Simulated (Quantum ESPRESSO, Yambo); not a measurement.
An input for Yambo 5.3.0 (PtSeS (1T monolayer (Janus))):

```
HF_and_locXC
gw0
dyson
ppa
em1d
rim_cut
rim_w
RandQpts= 3000000
RandGvec= 100 RL
CUTGeo= "slab z"
RandGvecW= 9 RL
EXXRLvcs= 104 Ry
VXCRLvcs= 416 Ry
Chimod= "HARTREE"
% BndsRnXp
 1 | 71 |
%
NGsBlkXp= 6 Ry
% LongDrXp
 1 | 1 | 0 |
%
% GbndRnge
 1 | 71 |
%
DysSolver= "n"
ExtendOut
PPAPntXp= 27.21138 eV
% QPkrange
 5 | 5 | 23 | 26 |
 7 | 7 | 23 | 26 |
 2 | 2 | 23 | 26 |
 1 | 1 | 23 | 26 |
%
```

```sh
OMP_NUM_THREADS=1 mpirun -n 4 yambo -F gw1.in -J gw1 -C gw1 > gw1.log
```

The stored states that it reads are on a 6×6×1 mesh. The cell holds 3 atoms: 1 Pt, 1 S and 1 Se. Its edges and angles: a = 3.660 Å, b = 3.660 Å, c = 15.000 Å, α = 90.0°, β = 90.0°, γ = 120.0°. Vacuum lies along c.

Question: Estimate wall time and host memory on 4 MPI ranks of Arm Neoverse V1, shared host.

It took 3.5 min; on shared hardware allow 1.8 min to 7 min. Peak host memory was 4.0 GiB.

The screening grows as filled bands × empty bands × pairs of k points, times the square of the screening basis for the matrix.

[Paths, hosts, dates, memory and timing lines, banners, echoed tables and standing remarks are left out of the program output.]

[Logs are printed without paths, hosts, clocks, repeated set-up lines and the standing remarks that a program may print on its own settings, such as how far it seeks lower states.]

[Runs of the session that timed out or met a known fault of the program may be left out.]

[Hosts, paths, dates, database ids (printed as entryN), source tags and the programs' standing remarks are cut or masked in the printed files.]

[This study's Quantum ESPRESSO runs used version 7.5.]
